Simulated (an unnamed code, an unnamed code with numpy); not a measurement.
Entries from a set of simulations; values are calculated unless marked as measured.

```
GaN (6H polytype, cell built by hand): band edges, effective masses and transpor
1.0
     3.18125    0.00000    0.00000
    -1.59063    2.75505    0.00000
     0.00000    0.00000   15.57181
Ga N
6 6
Direct
  0.00000 0.00000 0.00003
  0.33333 0.66667 0.16648
  0.66667 0.33333 0.33321
  0.00000 0.00000 0.50003
  0.66667 0.33333 0.66648
  0.33333 0.66667 0.83321
  0.00000 0.00000 0.12514
  0.33333 0.66667 0.29171
  0.66667 0.33333 0.45842
  0.00000 0.00000 0.62514
  0.66667 0.33333 0.79171
  0.33333 0.66667 0.95842
# method: DFT r2SCAN, scalar-relativistic, plane waves, PAW; PAW set soft_1
# program: the unnamed code and the unnamed code with numpy post-processing
# settings of one run: cutoff 600 eV, 9×9×2 k-mesh, fixed occupations, PAW set soft 1
# cost: 5 runs, 6.9 min in all on 4 threads of Intel Xeon at 2.50GHz (Skylake/Cascade Lake), shared host (the runs of this entry)
# notes: Semilocal functionals usually give gaps that are too small, and light masses that are too light along with them. Spin–orbit coupling is left out, which can shift and split bands of the heavier elements. The cell was built by hand with ideal stacking and relaxed free-standing, without a substrate.
# gap: 2.226 eV, direct
# valence-band maximum: Γ
# conduction-band minimum: Γ
# electron masses (mₑ): 0.171, 0.177, 0.177
# hole masses along [100], from the top branch down (mₑ): 2.18, 0.169, 0.438
# hole masses along [001], from the top branch down (mₑ): 1.96, 1.96, 0.146
# Seebeck coefficient at 300 K, p-type 1e19 cm⁻³ (x, y, z): 410, 410, 390 µV/K
```

[Launcher and loader lines and one remark on files are left out of these logs.]

[Logs are printed without paths, hosts, clocks, repeated set-up lines and the standing remarks that a program may print on its own settings, such as how far it seeks lower states.]

[Hosts, paths, dates, database ids (printed as entryN), source tags and the programs' standing remarks are cut or masked in the printed files.]
